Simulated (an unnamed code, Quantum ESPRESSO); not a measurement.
# HoIO (P4/nmm): modes at Γ and the response to a field, part 2 of 4

Aim: the zone-centre modes of HoIO (P4/nmm).

Quantum ESPRESSO 7.5; DFT PBEsol, scalar-relativistic, plane waves, PseudoDojo norm-conserving, 4f in core pseudopotentials.

So far. Step 2 (A probe with smearing): A gap of 3.4 eV opens on this mesh, so the crystal is taken as an insulator; the start stands at -2.8 GPa. Step 4 (Ground state): The cell stands at -0.100 GPa, close enough for phonons. The relaxed cell has a = 3.854, c = 9.229 Å (conventional setting).

### Step 5. Linear response at Γ

At q = 0 one unit cell holds all displacements; symmetry groups them into irreducible representations that are solved one by one. The response to a field gives ε∞ and the Born charges, which polar modes need.

Input file ph.in:

```
phonons
&inputph
   prefix = 'x'
   outdir = './tmp'
   fildyn = 'g.dyn'
   tr2_ph = 1.0d-18
   epsil = .true.
/
0.000000000 0.000000000 0.000000000
```

Launch:

```console
$ OMP_NUM_THREADS=1 mpirun -n 8 ph.x -nk 8 -in ph.in > ph.out
```

What it wrote:

```text
[banners, grids, parts of the stress and lines that vanish by symmetry left out]
[banner, memory and clock lines left out]
Program PHONON v.7.5

     ./tmp/x.save/

     IMPORTANT: XC functional enforced from input :
     Exchange-correlation= PBESOL
                           (   1   4  10   8   0   0   0)
     Any further DFT definition will be discarded
     Please, verify this is what you really want

     G-vector sticks info

     Check: negative core charge=   -0.000001
     Reading collected, re-writing distributed wavefunctions in ./tmp/

     Number and degeneracy of irreps per q-point
       N         xq(1)         xq(2)         xq(3)   N irreps
       1   0.000000000   0.000000000   0.000000000      12
        1   1   1   2   2   2   1   1   1   2   2   2

     Calculation of q =    0.0000000   0.0000000   0.0000000

     phonons

     bravais-lattice index     =            6
     lattice parameter (alat)  =       7.2837  a.u.
     unit-cell volume          =     925.2475 (a.u.)^3
     number of atoms/cell      =            6
     number of atomic types    =            3
     kinetic-energy cut-off    =      72.0000  Ry
     charge density cut-off    =     288.0000  Ry
     convergence threshold     =      1.0E-18
     beta                      =       0.7000
     number of iterations used =            4
     Exchange-correlation= PBESOL
                           (   1   4  10   8   0   0   0)

     celldm(1)=    7.28370  celldm(2)=    0.00000  celldm(3)=    2.39443
     celldm(4)=    0.00000  celldm(5)=    0.00000  celldm(6)=    0.00000

     crystal axes: (cart. coord. in units of alat)
               a(1) = (  1.0000  0.0000  0.0000 )
               a(2) = (  0.0000  1.0000  0.0000 )
               a(3) = (  0.0000  0.0000  2.3944 )

     reciprocal axes: (cart. coord. in units 2 pi/alat)
               b(1) = (  1.0000  0.0000  0.0000 )
               b(2) = (  0.0000  1.0000  0.0000 )
               b(3) = (  0.0000  0.0000  0.4176 )

     Atoms inside the unit cell:

     Cartesian axes

     site n.  atom      mass           positions (alat units)
        1  Ho    164.9303   tau(    1) = (    0.50000    0.00000    2.11620  )
        2  Ho    164.9303   tau(    2) = (    0.00000    0.50000    0.27822  )
        3  I     126.9045   tau(    3) = (    0.50000    0.00000    0.76702  )
        4  I     126.9045   tau(    4) = (    0.00000    0.50000    1.62741  )
        5  O      15.9990   tau(    5) = (    0.50000    0.50000    0.00000  )
        6  O      15.9990   tau(    6) = (    0.00000    0.00000    0.00000  )

     Computing dynamical matrix for
                    q = (   0.0000000   0.0000000   0.0000000 )

     17 Sym.Ops. (with q -> -q+G )

     G cutoff =  387.0231  (  76279 G-vectors)     FFT grid: ( 40, 40, 96)
     number of k points=    20
                       cart. coord. in units 2pi/alat
        k(    1) = (   0.0000000   0.0000000   0.0000000), wk =   0.0277778
        k(    2) = (   0.0000000   0.0000000  -0.2088182), wk =   0.0277778
        k(    3) = (   0.0000000   0.1666667   0.0000000), wk =   0.1111111
        [... further k-points left out ...]

     PseudoPot. # 1 for Ho read from file:
     ./pseudo/Ho.upf
     Pseudo is Norm-conserving + core correction, Zval = 11.0

     PseudoPot. # 2 for I  read from file:
     ./pseudo/I.upf
     Pseudo is Norm-conserving + core correction, Zval =  7.0

     PseudoPot. # 3 for O  read from file:
     ./pseudo/O.upf
     Pseudo is Norm-conserving + core correction, Zval =  6.0

     Mode symmetry, D_4h(4/mmm) point group:

     Electric field:
     Dielectric constant
     Born effective charges as d Force / d E

     Atomic displacements:
     There are   12 irreducible representations

     Representation     1      1 modes -  To be done

     Representation     2      1 modes -  To be done

     Representation     3      1 modes -  To be done

     Representation     4      2 modes -  To be done

[...]
Representation    11      2 modes -  To be done

     Representation    12      2 modes -  To be done

     Alpha used in Ewald sum =   2.6000

     Electric Fields Calculation

      thresh= 1.000E-02 alpha_mix =  0.700 |ddv_scf|^2 =  9.113E-07

      [... iterations left out ...]
      thresh= 1.731E-10 alpha_mix =  0.700 |ddv_scf|^2 =  3.344E-19

     End of electric fields calculation

          Dielectric constant in cartesian axis

          (       5.337834148       0.000000000       0.000000000 )
          (       0.000000000       5.337834148       0.000000000 )
          (       0.000000000       0.000000000       4.305591974 )

          Effective charges (d Force / dE) in cartesian axis without acoustic sum rule applied (asr)

           atom    1  Ho    Mean Z*:        3.86503
      Ex  (        4.34305        0.00000        0.00000 )
      Ey  (        0.00000        4.34305        0.00000 )
      Ez  (        0.00000        0.00000        2.90899 )
           atom    2  Ho    Mean Z*:        3.86503
      Ex  (        4.34305        0.00000        0.00000 )
      Ey  (        0.00000        4.34305        0.00000 )
      Ez  (        0.00000        0.00000        2.90899 )
           atom    3  I     Mean Z*:       -1.22399
      Ex  (       -1.47075        0.00000        0.00000 )
      Ey  (        0.00000       -1.47075        0.00000 )
      Ez  (        0.00000        0.00000       -0.73048 )
           atom    4  I     Mean Z*:       -1.22399
      Ex  (       -1.47075        0.00000        0.00000 )
      Ey  (        0.00000       -1.47075        0.00000 )
      Ez  (        0.00000        0.00000       -0.73048 )
           atom    5  O     Mean Z*:       -2.68213
      Ex  (       -2.93071        0.00000        0.00000 )
      Ey  (        0.00000       -2.93071        0.00000 )
      Ez  (        0.00000        0.00000       -2.18499 )
           atom    6  O     Mean Z*:       -2.68213
      Ex  (       -2.93071        0.00000        0.00000 )
      Ey  (        0.00000       -2.93071        0.00000 )
      Ez  (        0.00000        0.00000       -2.18499 )

          Effective charges Sum: Mean:       -0.08218
             -0.11680        0.00000        0.00000
              0.00000       -0.11680        0.00000
              0.00000        0.00000       -0.01296

          Effective charges (d Force / dE) in cartesian axis with asr applied:
           atom    1  Ho    Mean Z*:        3.87873
      E*x (        4.36252        0.00000        0.00000 )
      E*y (        0.00000        4.36252        0.00000 )
      E*z (        0.00000        0.00000        2.91115 )
           atom    2  Ho    Mean Z*:        3.87873
      E*x (        4.36252        0.00000        0.00000 )
      E*y (        0.00000        4.36252        0.00000 )
      E*z (        0.00000        0.00000        2.91115 )
           atom    3  I     Mean Z*:       -1.21029
      E*x (       -1.45128        0.00000        0.00000 )
      E*y (        0.00000       -1.45128        0.00000 )
      E*z (        0.00000        0.00000       -0.72832 )
           atom    4  I     Mean Z*:       -1.21029
      E*x (       -1.45128        0.00000        0.00000 )
      E*y (        0.00000       -1.45128        0.00000 )
      E*z (        0.00000        0.00000       -0.72832 )
           atom    5  O     Mean Z*:       -2.66844
[...]
atom    6  O     Mean Z*:       -2.66844
[...]
Representation #   1 mode #   1

     Self-consistent Calculation

      thresh= 1.000E-02 alpha_mix =  0.700 |ddv_scf|^2 =  2.620E-05

      [... iterations left out ...]
      thresh= 1.829E-10 alpha_mix =  0.700 |ddv_scf|^2 =  1.053E-19

     End of self-consistent calculation

     Convergence has been achieved

     Representation #   2 mode #   2

     Self-consistent Calculation

[...]
[... iterations left out ...]
[...]
End of self-consistent calculation

     Convergence has been achieved

     Representation #   3 mode #   3

     Self-consistent Calculation

[...]
[... iterations left out ...]
[...]
End of self-consistent calculation

     Convergence has been achieved

     Representation #   4 modes #   4   5

     Self-consistent Calculation

[...]
End of self-consistent calculation

     Convergence has been achieved

     Representation #   5 modes #   6   7

[...]
Convergence has been achieved

     Representation #   6 modes #   8   9

[...]
Convergence has been achieved

     Representation #   7 mode #  10

[...]
Convergence has been achieved

     Representation #   8 mode #  11

[...]
Convergence has been achieved

     Representation #   9 mode #  12

[...]
Convergence has been achieved

     Representation #  10 modes #  13  14

[...]
Convergence has been achieved

     Representation #  11 modes #  15  16

     Self-consistent Calculation

[...]
[... iterations left out ...]
[...]
End of self-consistent calculation

     Convergence has been achieved

     Representation #  12 modes #  17  18

     Self-consistent Calculation

      thresh= 1.000E-02 alpha_mix =  0.700 |ddv_scf|^2 =  2.052E-07

      [... iterations left out ...]
      thresh= 5.048E-10 alpha_mix =  0.700 |ddv_scf|^2 =  3.276E-19

     End of self-consistent calculation

     Convergence has been achieved

     Number of q in the star =    1
     List of q in the star:
          1   0.000000000   0.000000000   0.000000000

          Dielectric constant in cartesian axis

          (       5.337834148       0.000000000       0.000000000 )
          (       0.000000000       5.337834148       0.000000000 )
          (       0.000000000       0.000000000       4.305591974 )

          Effective charges (d Force / dE) in cartesian axis without acoustic sum rule applied (asr)

           atom    1  Ho    Mean Z*:        3.86503
      Ex  (        4.34305        0.00000        0.00000 )
      Ey  (        0.00000        4.34305        0.00000 )
      Ez  (        0.00000        0.00000        2.90899 )
           atom    2  Ho    Mean Z*:        3.86503
      Ex  (        4.34305        0.00000        0.00000 )
      Ey  (        0.00000        4.34305        0.00000 )
      Ez  (        0.00000        0.00000        2.90899 )
           atom    3  I     Mean Z*:       -1.22399
      Ex  (       -1.47075        0.00000        0.00000 )
      Ey  (        0.00000       -1.47075        0.00000 )
      Ez  (        0.00000        0.00000       -0.73048 )
           atom    4  I     Mean Z*:       -1.22399
      Ex  (       -1.47075        0.00000        0.00000 )
      Ey  (        0.00000       -1.47075        0.00000 )
      Ez  (        0.00000        0.00000       -0.73048 )
           atom    5  O     Mean Z*:       -2.68213
      Ex  (       -2.93071        0.00000        0.00000 )
      Ey  (        0.00000       -2.93071        0.00000 )
      Ez  (        0.00000        0.00000       -2.18499 )
           atom    6  O     Mean Z*:       -2.68213
      Ex  (       -2.93071        0.00000        0.00000 )
      Ey  (        0.00000       -2.93071        0.00000 )
      Ez  (        0.00000        0.00000       -2.18499 )

          Effective charges Sum: Mean:       -0.08218
             -0.11680        0.00000        0.00000
              0.00000       -0.11680        0.00000
              0.00000        0.00000       -0.01296

          Effective charges (d Force / dE) in cartesian axis with asr applied:
           atom    1  Ho    Mean Z*:        3.87873
[...]
atom    2  Ho    Mean Z*:        3.87873
[...]
atom    3  I     Mean Z*:       -1.21029
[...]
atom    4  I     Mean Z*:       -1.21029
[...]
atom    5  O     Mean Z*:       -2.66844
      E*x (       -2.91124        0.00000        0.00000 )
      E*y (        0.00000       -2.91124        0.00000 )
      E*z (        0.00000        0.00000       -2.18283 )
           atom    6  O     Mean Z*:       -2.66844
      E*x (       -2.91124        0.00000        0.00000 )
      E*y (        0.00000       -2.91124        0.00000 )
      E*z (        0.00000        0.00000       -2.18283 )

     Diagonalizing the dynamical matrix

     q = (    0.000000000   0.000000000   0.000000000 )

 **************************************************************************
     freq (    1) =      -0.477713 [THz] =     -15.934807 [cm-1]
     freq (    2) =      -0.477713 [THz] =     -15.934807 [cm-1]
     freq (    3) =      -0.463477 [THz] =     -15.459941 [cm-1]
     freq (    4) =       1.574525 [THz] =      52.520487 [cm-1]
     freq (    5) =       1.574525 [THz] =      52.520487 [cm-1]
     freq (    6) =       1.821495 [THz] =      60.758517 [cm-1]
     freq (    7) =       1.821495 [THz] =      60.758517 [cm-1]
     freq (    8) =       2.744367 [THz] =      91.542218 [cm-1]
     freq (    9) =       3.368839 [THz] =     112.372369 [cm-1]
     freq (   10) =       3.598688 [THz] =     120.039312 [cm-1]
     freq (   11) =       3.598688 [THz] =     120.039312 [cm-1]
     freq (   12) =       5.431327 [THz] =     181.169560 [cm-1]
     freq (   13) =      10.684976 [THz] =     356.412420 [cm-1]
     freq (   14) =      10.684976 [THz] =     356.412420 [cm-1]
     freq (   15) =      11.073735 [THz] =     369.380032 [cm-1]
     freq (   16) =      14.904910 [THz] =     497.174298 [cm-1]
     freq (   17) =      15.441650 [THz] =     515.077995 [cm-1]
     freq (   18) =      15.441650 [THz] =     515.077995 [cm-1]
 **************************************************************************

     Mode symmetry, D_4h(4/mmm) point group:

     freq (   1-   2) =        -15.9  [cm-1]   --> E_u  X_5' M_5'  I
     freq (   3-   3) =        -15.5  [cm-1]   --> A_2u X_4' M_4'  I
     freq (   4-   5) =         52.5  [cm-1]   --> E_g  X_5  M_5   R
     freq (   6-   7) =         60.8  [cm-1]   --> E_u  X_5' M_5'  I
     freq (   8-   8) =         91.5  [cm-1]   --> A_1g X_1  M_1   R
     freq (   9-   9) =        112.4  [cm-1]   --> A_2u X_4' M_4'  I
     freq (  10-  11) =        120.0  [cm-1]   --> E_g  X_5  M_5   R
     freq (  12-  12) =        181.2  [cm-1]   --> A_1g X_1  M_1   R
     freq (  13-  14) =        356.4  [cm-1]   --> E_u  X_5' M_5'  I
     freq (  15-  15) =        369.4  [cm-1]   --> B_1g X_2  M_2   R
     freq (  16-  16) =        497.2  [cm-1]   --> A_2u X_4' M_4'  I
     freq (  17-  18) =        515.1  [cm-1]   --> E_g  X_5  M_5   R
```

Hardware: 8 MPI ranks of Arm Neoverse V2, shared host.

Read from the output:

| Quantity | Value |
| --- | --- |
| miss of the charge sum rule | 0.1168 e |
| largest acoustic frequency at the zone centre before the sum rule | -15.93 cm⁻¹ |
| highest optical zone-centre mode (no LO-TO term) | 515.1 cm⁻¹ |
| lowest optical zone-centre mode | 52.52 cm⁻¹ |
| mean high-frequency dielectric constant | 4.994 |
| largest Born charge in size (third of the trace) | 3.865 e |

Born charge (rows field, columns displacement), before the sum rule (e), principal values of the symmetric part by kind of site:

| atom | atoms with these values | low | middle | high | mean |
| --- | --- | --- | --- | --- | --- |
| Ho1 | 2 | 2.91 | 4.34 | 4.34 | 3.86 |
| I3 | 2 | -1.47 | -1.47 | -0.73 | -1.22 |
| O5 | 2 | -2.93 | -2.93 | -2.19 | -2.68 |

In full for O5:

```
-2.93  0.00  0.00
 0.00 -2.93  0.00
 0.00  0.00 -2.19
```

High-frequency dielectric tensor:

```
5.34 0.00 0.00
0.00 5.34 0.00
0.00 0.00 4.31
```

The acoustic modes at Γ come out as far as 15.9 cm⁻¹ from zero, where they should vanish, a sizeable error of basis and grid or of the response kernel of this functional; the Born charges miss their sum rule by 0.12 e, too much: mesh or cutoff is short for the field response.

### Step 6. Zone-centre analysis

A rigid shift of the crystal must cost nothing, but grids and finite bases break this; the acoustic sum rule is imposed before the matrix is diagonalised again. With Born charges the intensities follow, and the static dielectric tensor.

Input file dynmat.in:

```
&input
   fildyn = 'g.dyn'
   asr = 'simple'
   fileig = 'dynmat.eig'
   lperm = .true.
/
```

Launch:

```console
$ dynmat.x -in dynmat.in > dynmat.out
```

What it wrote:

```text
[banner, memory and clock lines left out]
Program DYNMAT v.7.5

     Reading Dynamical Matrix from file g.dyn
     ...Force constants read
     ...epsilon and Z* read
     A direction for q was not specified:TO-LO splitting will be absent

     Polarizability (A^3 units)
     multiply by 0.428954 for Clausius-Mossotti correction
        47.328678    0.000000    0.000000
         0.000000   47.328678    0.000000
         0.000000    0.000000   36.066224

     IR activities are in (D/A)^2/amu units

# mode   [cm-1]    [THz]      IR
    1     -0.00   -0.0000    0.0000
    2      0.00    0.0000    0.0000
    3      0.00    0.0000    0.0000
    4     52.53    1.5747    0.0000
    5     52.53    1.5747    0.0000
    6     61.63    1.8476    1.8104
    7     61.63    1.8476    1.8104
    8     91.55    2.7445    0.0000
    9    112.73    3.3797    0.6493
   10    120.11    3.6008    0.0000
   11    120.11    3.6008    0.0000
   12    181.17    5.4312    0.0000
   13    362.32   10.8622   28.7233
   14    362.32   10.8622   28.7233
   15    375.42   11.2548    0.0000
   16    501.36   15.0304   15.6564
   17    519.52   15.5747    0.0000
   18    519.52   15.5747    0.0000

Electronic dielectric permittivity tensor (relative, adimensional)
         5.337834    0.000000    0.000000
         0.000000    5.337834    0.000000
         0.000000    0.000000    4.305592

 ... with zone-center polar mode contributions
        16.156014    0.000000    0.000000
         0.000000   16.156014   -0.000000
         0.000000   -0.000000    6.069295

[end of the log left out, with the tail of the file of modes that dynmat.x writes under the same name]
```

Numbers from this step:

```yaml
highest_optical_zone_centre_mode_no_lo_to_term: 519.5 cm⁻¹
lowest_optical_zone_centre_mode: 52.53 cm⁻¹
mean_static_dielectric_constant: 12.79
```

Unit eigenvectors of the mass-weighted matrix after the sum rule; no LO-TO term. The modes at Γ (shares of kinetic energy by element, %):

| mode | frequency (cm⁻¹) | symmetry | Ho % | I % | O % |
| --- | --- | --- | --- | --- | --- |
| 1 | 0.0 | acoustic | 54 | 41 | 5 |
| 2 | 0.0 | acoustic | 54 | 41 | 5 |
| 3 | 0.0 | acoustic | 54 | 41 | 5 |
| 4 | 52.5 | Eg | 0 | 100 | 0 |
| 5 | 52.5 | Eg | 0 | 100 | 0 |
| 6 | 61.6 | Eu | 39 | 59 | 2 |
| 7 | 61.6 | Eu | 39 | 59 | 2 |
| 8 | 91.6 | A1g | 5 | 95 | 0 |
| 9 | 112.7 | A2u | 40 | 59 | 2 |
| 10 | 120.1 | Eg | 99 | 0 | 0 |
| 11 | 120.1 | Eg | 99 | 0 | 0 |
| 12 | 181.2 | A1g | 95 | 5 | 0 |
| 13 | 362.3 | Eu | 8 | 0 | 92 |
| 14 | 362.3 | Eu | 8 | 0 | 92 |
| 15 | 375.4 | B1g | 0 | 0 | 100 |
| 16 | 501.4 | A2u | 7 | 0 | 93 |
| 17 | 519.5 | Eg | 0 | 0 | 100 |
| 18 | 519.5 | Eg | 0 | 0 | 100 |

Displacements in mode 5 (52.5 cm⁻¹), the largest set to 1:
```
Ho1 -0.06  0.02  0.00
Ho2  0.06 -0.02  0.00
I3   1.00 -0.33  0.00
I4  -1.00  0.33  0.00
O5   0.01  0.00  0.00
O6  -0.01  0.00  0.00
```

Displacements in mode 7 (61.6 cm⁻¹), the largest set to 1:
```
Ho1 -0.71  0.26  0.00
Ho2 -0.71  0.26  0.00
I3   1.00 -0.37  0.00
I4   1.00 -0.37  0.00
O5  -0.57  0.21  0.00
O6  -0.57  0.21  0.00
```

Degenerate modes summed, no LO-TO term. Lines of the infrared spectrum (strongest = 100):

| position (cm⁻¹) | lines merged | label | IR intensity, relative |
| --- | --- | --- | --- |
| 53 | 2 | Eg | 0.0 |
| 62 | 2 | Eu | 6.3 |
| 92 | 1 | A1g | 0.0 |
| 113 | 1 | A2u | 1.1 |
| 120 | 2 | Eg | 0.0 |
| 181 | 1 | A1g | 0.0 |
| 362 | 2 | Eu | 100 |
| 375 | 1 | B1g | 0.0 |
| 501 | 1 | A2u | 27 |
| 520 | 2 | Eg | 0.0 |

Static dielectric tensor (ions relaxed, fixed cell):

```
16.16  0.00  0.00
 0.00 16.16  0.00
 0.00  0.00  6.07
```

The rule also moves an optical mode by 6.0 cm⁻¹.

(Part 2 of 4 ends here.)

[Host names and launcher messages were left out of these logs when they were recorded.]

[Logs are printed without paths, hosts, clocks, repeated set-up lines and the standing remarks that a program may print on its own settings, such as how far it seeks lower states.]

[Hosts, paths, dates, database ids (printed as entryN), source tags and the programs' standing remarks are cut or masked in the printed files.]
